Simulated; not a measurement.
# Simulated STM of V monolayer on Os(0001), started ferromagnetic, part 5 of 5

Wanted: filled- and empty-state images of V monolayer on Os(0001), started ferromagnetic.

Plane-wave DFT, PBE, built-in PAW (the session's first sound run).

So far, work function, upper face (eV): step 2 (relaxation, PBE) 4.47; step 3 (band densities for the images, PBE) 4.40; step 4 (another functional: hamiltonian.xc = "rpbe") 4.24; step 5 (another functional: hamiltonian.xc = "lda") 4.71.

### Step 7. A changed input: efield.ramp_width = 0.04 and efield.amplitude = 0.05

Level of this step: plane-wave DFT, PBE, built-in PAW; Tersoff-Hamann images.

Another changed input: it repeats the earlier run that gave the images with efield.ramp_width from 0.06 to 0.04 and efield.amplitude to 0.05; its output block differs too.

Input file input.yaml:

```yaml
crystal:
  lattice:
    - [5.48, 0.0, 0.0]
    - [1.37, 2.3729096064, 0.0]
    - [0.0, 0.0, 25.65292]
  atoms:
    - { symbol: Os, position: [0.0, 0.0, 0.3313462951] }
    - { symbol: Os, position: [0.5, 0.0, 0.3313462951] }
    - { symbol: Os, position: [0.33333333, 0.66666667, 0.4156731475] }
    - { symbol: Os, position: [0.83333333, 0.66666667, 0.4156731475] }
    - { symbol: Os, position: [1.1e-09, -1.1e-09, 0.4994725745] }
    - { symbol: Os, position: [0.5000000011, -1.1e-09, 0.4994725745] }
    - { symbol: Os, position: [0.3333333351, 0.6666666649, 0.5860892046] }
    - { symbol: Os, position: [0.8333333351, 0.6666666649, 0.5860892046] }
    - { symbol: V, position: [-1.84e-08, 1.84e-08, 0.6687840008], spin: 3.0 }
    - { symbol: V, position: [0.4999999816, 1.84e-08, 0.6687840008], spin: 3.0 }
magnetization:
  spin_polarized: true
kpoints:
  mp_grid: { grid: [12, 24, 1] }
hamiltonian:
  xc: pbe
scf:
  occupations: { method: fermi_dirac, width: 0.05 }
  convergence: { dr2_threshold: 1.0e-09 }
  n_extra_bands: 22
efield:
  axis: 3
  dipole_correction: true
  ramp_position: 0.97
  ramp_width: 0.04
  amplitude: 0.05
output:
  band_densities: [{ e_range: [-0.7, 0] }, { e_range: [0, 0.7] }]
  write_potential: true
  write_density: true
  volumetric_format: npy
```

Launch:

```console
dft run input.yaml --threads 8 --pin off --max-ram 12288MiB --backend cpu --events-out ev --progress --plain --runs-dir out
```

Numbers of over 12 decimals in the logs are rounded to 6 here.

The program printed:

```text
[...]
Crystal: 10 atoms, lattice volume = 333.579 Å³
Basis set: ecut = 420 eV, 6495 PW (Γ)
Bands: 99, of which v1, the nominal top of the filled ones, is band 77 counted from 1 (76 counted from 0)
Symmetry: 4 space group operations
k-points: 85 of 288 (time reversal used)
[...]
Starting moments: Σ|m| = 6 μB on 2 of 10 sites
[...]
SCF iter   1: F=—  HF=-96901.007463 eV  |F-HF|=—  |Δ(HF+E_count)|=         —  Δρ=5.45e-2 (↑5.45e-2 ↓4.46e-2)  dr2=4.68e1  dr2_m=5.98e0  M=1.862 μB ∫|m|=2.457 μB  β_m=0.43  ethr=3.10e-3  p=0.043 e·Å  D=2.34e-2 V/Å  ΔV_dip=-0.60 eV  dr2_dipole=1.16e1  V_vac-E_F(+/−)=7.28/6.68 eV  ⟨swp⟩=8.6  Hψ=75896  notcnv=0  defer=192
[...]
SCF iter  16: F=-96896.443402 eV  HF=-96896.443402 eV  |F-HF|=1.75e-10  |Δ(HF+E_count)|=  7.13e-10  Δρ=1.44e-7 (↑1.41e-7 ↓1.44e-7)  dr2=1.95e-10  dr2_m=2.55e-11  M=2.285 μB ∫|m|=2.522 μB  ethr=1.00e-12  p=0.112 e·Å  D=6.09e-2 V/Å  ΔV_dip=-1.56 eV  dr2_dipole=3.96e-11  V_vac-E_F(+/−)=4.65/5.01 eV  ⟨swp⟩=11.5  Hψ=72336  notcnv=0
SCF 1 converged in 16 iterations: F = -96896.443402 eV  dr2 = 1.95e-10
[...]
Symmetry: 2 space group operations
[...]
SCF iter   4: F=—  HF=-96896.443402 eV  |F-HF|=—  |Δ(HF+E_count)|=   6.69e-9  Δρ=1.73e-7 (↑1.73e-7 ↓1.30e-7)  dr2=1.22e-9  dr2_m=4.63e-11  M=2.285 μB ∫|m|=2.522 μB  β_m=0.59  ethr=1.00e-12  p=0.112 e·Å  D=6.09e-2 V/Å  ΔV_dip=-1.56 eV  dr2_dipole=6.14e-10  V_vac-E_F(+/−)=4.65/5.01 eV  ⟨swp⟩=1.2  Hψ=39853  notcnv=0
[...]
SCF converged after 16 iterations
Magnetization: 2.2847 μB (78.1424 up, 75.8576 down)
Absolute magnetization: 2.5231 μB (∫|ρ↑−ρ↓|, with the PAW one-centre terms)
[...]
Per-site moments (μB) at R_I (Å): [(-0.012014, 1.105477), (-0.012014, 1.105477), (0.0083934, 1.100977), (0.0083934, 1.100977), (-0.000190389, 1.100977), (-0.000190389, 1.100977), (-0.034683, 1.091584), (-0.034683, 1.091584), (0.853488, 1.091584), (0.853488, 1.091584)]
Free energy (F): -96896.443402 eV
[...]
Internal energy: -96896.360674 eV  (E = F + TS)
E sigma→0 (E₀):  -96896.402038 eV
Entropy (-TS):   -0.082727 eV (-8.273 meV/atom)
Fermi energy:    7.319877 eV
Dipole field:    D = 0.060881 V/Å  (p = 0.112232 e·Å, saw-weighted, corrected)
Work function:   not extracted (applied field tilts the vacuum); planar V_es + V_field profile in the machine report
[...]
--- Band table (eV; the first three rows and the last of 170) ---
  k-point 0 ↑: bands = [... 73 lower, 6.7786, 6.8062, 7.0112, 7.0112, 7.1008, 7.5810, 7.8397, 7.8397, ... 18 higher]
  k-point 1 ↑: bands = [... 73 lower, 6.7004, 6.7514, 6.9625, 7.0258, 7.0979, 7.3651, 7.8287, 7.8451, ... 18 higher]
  k-point 2 ↑: bands = [... 73 lower, 6.5524, 6.6627, 6.8293, 7.0146, 7.0661, 7.1473, 7.3214, 7.6106, ... 18 higher]
  k-point 84 ↓: bands = [... 73 lower, 7.2388, 7.4013, 7.4013, 7.5991, 7.5991, 7.9912, 7.9912, 8.7341, ... 18 higher]
--- Band densities, each state counted as filled ---
  window                                       electrons  max residual (eV)  cut levels
  e_range: [-0.7, 0]                 4.170139 + 3.663194             3.9e-6           0
  e_range: [0, 0.7]                  3.402778 + 4.406250             4.9e-4           0
```

Wall time 6.4 min (8 threads of Arm Neoverse N1, shared host); peak memory 5.6 GiB.

This step gave:

```yaml
energy_at_zero_smearing: -96896.4020 eV
total_moment: 2.285 μB
dipole_along_the_normal: 0.1122 e·Å
decay_constant_at_minus_0p7_v: 1.130 Å⁻¹
decay_constant_at_plus_0p7_v: 1.070 Å⁻¹
```

Tip height over the top atom over a1 and a2. Constant current at the density 9.022e-04 e/Å^3, sample bias -0.7 V.

Values in Å, 12 rows by 16 columns, each cell a mean:
```
2.974 2.979 2.991 3.004 3.011 3.007 2.996 2.983 2.974 2.979 2.991 3.004 3.011 3.007 2.996 2.983
2.980 2.981 2.991 3.004 3.014 3.013 3.005 2.992 2.980 2.981 2.991 3.004 3.014 3.013 3.005 2.992
2.988 2.986 2.992 3.004 3.016 3.018 3.012 3.001 2.988 2.986 2.992 3.004 3.016 3.018 3.012 3.001
2.998 2.992 2.995 3.004 3.016 3.020 3.017 3.009 2.998 2.992 2.995 3.004 3.016 3.020 3.017 3.009
3.004 2.998 2.998 3.004 3.013 3.018 3.018 3.013 3.004 2.998 2.998 3.004 3.013 3.018 3.018 3.013
3.008 3.003 3.001 3.004 3.010 3.014 3.016 3.013 3.008 3.003 3.001 3.004 3.010 3.014 3.016 3.013
3.006 3.004 3.003 3.004 3.006 3.008 3.009 3.009 3.006 3.004 3.003 3.004 3.006 3.008 3.009 3.009
3.002 3.003 3.004 3.004 3.003 3.002 3.001 3.001 3.002 3.003 3.004 3.004 3.003 3.002 3.001 3.001
2.994 2.998 3.002 3.004 3.001 2.997 2.993 2.992 2.994 2.998 3.002 3.004 3.001 2.997 2.993 2.992
2.985 2.992 2.999 3.004 3.001 2.995 2.987 2.983 2.985 2.992 2.999 3.004 3.001 2.995 2.987 2.983
2.977 2.986 2.996 3.004 3.004 2.996 2.986 2.978 2.977 2.986 2.996 3.004 3.004 2.996 2.986 2.978
2.973 2.981 2.993 3.003 3.007 3.000 2.989 2.977 2.973 2.981 2.993 3.003 3.007 3.000 2.989 2.977
```
Columns: a1 from 0 to 0.95; rows upwards: a2 from 0 to 0.95.

Tip height over the top atom over a1 and a2. Constant current at the density 1.097e-03 e/Å^3, sample bias -0.7 V, tip polarisation 0.4 along the up spin.

Ten even steps from '0' (2.981 Å) to '9' (3.018 Å):
```
00246775310024677531
00246776420024677642
11246887531124688753
21246898642124689864
32246899753224689975
43346899864334689986
54346899975434689997
64446799976444679997
65445789986544578998
65445678876544567887
65545677776554567777
65545566666554556666
55544555555554455555
44444444444444444444
34444443333444444333
23445443222344544322
12345542111234554211
01345543100134554310
01245653100124565310
00246664200024666420
```
Columns: a1 from 0 to 0.95; rows upwards: a2 from 0 to 0.95.

Tip height over the top atom over a1 and a2. Constant current at the density 1.261e-03 e/Å^3, sample bias +0.7 V.

Values in Å, 12 rows by 16 columns, each cell a mean:
```
2.984 2.987 2.994 3.002 3.006 3.004 2.997 2.990 2.984 2.987 2.994 3.002 3.006 3.004 2.997 2.990
2.988 2.988 2.994 3.002 3.007 3.007 3.002 2.994 2.988 2.988 2.994 3.002 3.007 3.007 3.002 2.994
2.993 2.991 2.995 3.002 3.008 3.009 3.006 3.000 2.993 2.991 2.995 3.002 3.008 3.009 3.006 3.000
2.999 2.996 2.998 3.002 3.008 3.010 3.009 3.005 2.999 2.996 2.998 3.002 3.008 3.010 3.009 3.005
3.003 3.000 3.000 3.003 3.007 3.009 3.009 3.007 3.003 3.000 3.000 3.003 3.007 3.009 3.009 3.007
3.005 3.003 3.003 3.004 3.006 3.008 3.008 3.007 3.005 3.003 3.003 3.004 3.006 3.008 3.008 3.007
3.004 3.005 3.004 3.004 3.005 3.004 3.004 3.004 3.004 3.005 3.004 3.004 3.005 3.004 3.004 3.004
3.001 3.003 3.005 3.005 3.003 3.001 3.000 3.000 3.001 3.003 3.005 3.005 3.003 3.001 3.000 3.000
2.997 3.000 3.004 3.005 3.002 2.999 2.996 2.994 2.997 3.000 3.004 3.005 3.002 2.999 2.996 2.994
2.991 2.996 3.001 3.004 3.003 2.998 2.992 2.989 2.991 2.996 3.001 3.004 3.003 2.998 2.992 2.989
2.986 2.992 2.999 3.003 3.004 2.999 2.992 2.986 2.986 2.992 2.999 3.003 3.004 2.999 2.992 2.986
2.984 2.988 2.996 3.002 3.005 3.000 2.993 2.986 2.984 2.988 2.996 3.002 3.005 3.000 2.993 2.986
```
Columns: a1 from 0 to 0.95; rows upwards: a2 from 0 to 0.95.

Tip height over the top atom over a1 and a2. Constant current at the density 9.630e-04 e/Å^3, sample bias +0.7 V, tip polarisation 0.4 along the up spin.

Ten even steps from '_' (2.987 Å) to '@' (3.007 Å):
```
____::++##%%%%**==..____::++##%%%%**==..
____::==##%%%%##==::____::==##%%%%##==::
::..::==##%%%%%%**--::..::==##%%%%%%**--
::::::==##%%@@%%##==::::::==##%%@@%%##==
==--==++##%%@@@@%%**==--==++##%%@@@@%%**
**====**##%%@@@@%%##**====**##%%@@@@%%##
****++**##%%@@@@@@%%****++**##%%@@@@@@%%
%%******%%%%@@@@@@%%%%******%%%%@@@@@@%%
%%%%####%%%%%%@@@@%%%%%%####%%%%%%@@@@%%
%%%%%%%%%%%%%%%%%%%%%%%%%%%%%%%%%%%%%%%%
%%%%%%%%%%%%%%%%%%%%%%%%%%%%%%%%%%%%%%%%
%%%%%%%%%%%%%%######%%%%%%%%%%%%%%######
**%%%%%%%%%%##********%%%%%%%%%%##******
****%%%%%%%%****====****%%%%%%%%****====
==**##%%%%%%**====--==**##%%%%%%**====--
::==**%%%%%%**==::::::==**%%%%%%**==::::
::--++##%%%%**==::..::--++##%%%%**==::..
__::==**%%%%**==::____::==**%%%%**==::__
__..==**%%%%##==::____..==**%%%%##==::__
____::**%%%%%%**::______::**%%%%%%**::__
```
Columns: a1 from 0 to 0.95; rows upwards: a2 from 0 to 0.95.

```csv
quantity,this run,earlier run,difference
dipole along the normal (e·Å),0.1122,0.06745,0.045
total moment (μB),2.285,2.281,0.0035
decay constant at -0.7 V (Å⁻¹),1.130,1.115,0.015
"corrugation at -0.7 V, setpoint from 3 Å (Å)",0.04831,0.04870,-3.9e-4
"corrugation at -0.7 V, setpoint from 3 Å, polarised tip (Å)",0.03677,0.03714,-3.7e-4
decay constant at +0.7 V (Å⁻¹),1.070,1.054,0.016
"corrugation at +0.7 V, setpoint from 3 Å (Å)",0.02769,0.02762,6.7e-5
```

The applied field differs between the two, so the dipoles differ in any case.

Besides the dipole, what moves beyond 0.01 in its unit (for the dipole 0.5 % and 5e-5 e·Å, for corrugations under 0.1 Å a tenth of their size): decay constant at +0.7 V (+0.0159 Å⁻¹) and decay constant at -0.7 V (+0.0147 Å⁻¹).

### Step 8. What came out

| Quantity | Value |
| --- | --- |
| work function | 4.40 eV |
| filled states, sample bias -0.2 V, setpoint the mean density at 3 Å | corrugation 0.032 Å, highest over Os |
| filled states, sample bias -0.2 V, setpoint the mean density at 5 Å | corrugation 0.0038 Å, too flat to name a site |
| filled states, sample bias -0.7 V, setpoint the mean density at 3 Å | corrugation 0.049 Å, highest over Os |
| filled states, sample bias -0.7 V, setpoint the mean density at 5 Å | corrugation 0.0045 Å, too flat to name a site |
| filled states, sample bias -1.5 V, setpoint the mean density at 3 Å | corrugation 0.062 Å, highest over Os |
| filled states, sample bias -1.5 V, setpoint the mean density at 5 Å | corrugation 0.0055 Å, too flat to name a site |
| empty states, sample bias +0.2 V, setpoint the mean density at 3 Å | corrugation 0.034 Å, highest over Os |
| empty states, sample bias +0.2 V, setpoint the mean density at 5 Å | corrugation 0.0039 Å, too flat to name a site |
| empty states, sample bias +0.7 V, setpoint the mean density at 3 Å | corrugation 0.028 Å, highest over Os |
| empty states, sample bias +0.7 V, setpoint the mean density at 5 Å | corrugation 0.0044 Å, too flat to name a site |
| empty states, sample bias +1.5 V, setpoint the mean density at 3 Å | corrugation 0.021 Å, highest over V |
| empty states, sample bias +1.5 V, setpoint the mean density at 5 Å | corrugation 0.0013 Å, too flat to name a site |

**Reading.** The bright spots lie over Os in the filled states and over Os or, by bias and height, over V in the empty states, with corrugations from 0.0013 to 0.062 Å. Between 3 and 5 Å the density falls as exp(−2κz) with κ from 1.04 to 1.14 Å⁻¹, so the current drops by a factor of 7.9 to 9.9 per ångström. A spin-polarised tip changes the corrugation; over all biases run the largest change is from 0.021 to 0.045 Å. The Tersoff-Hamann model takes an s-wave tip and leaves out forces between tip and sample. The in-plane cell was held at the value typed in, not relaxed. The magnetic order is the one reached from the typed start; other orders were not compared. Spin-orbit coupling is left out, which matters for the bands of elements this heavy.

[Logs are printed without paths, hosts, clocks, repeated set-up lines and the standing remarks that a program may print on its own settings, such as how far it seeks lower states.]

[Hosts, paths, dates, database ids (printed as entryN), source tags and the programs' standing remarks are cut or masked in the printed files.]
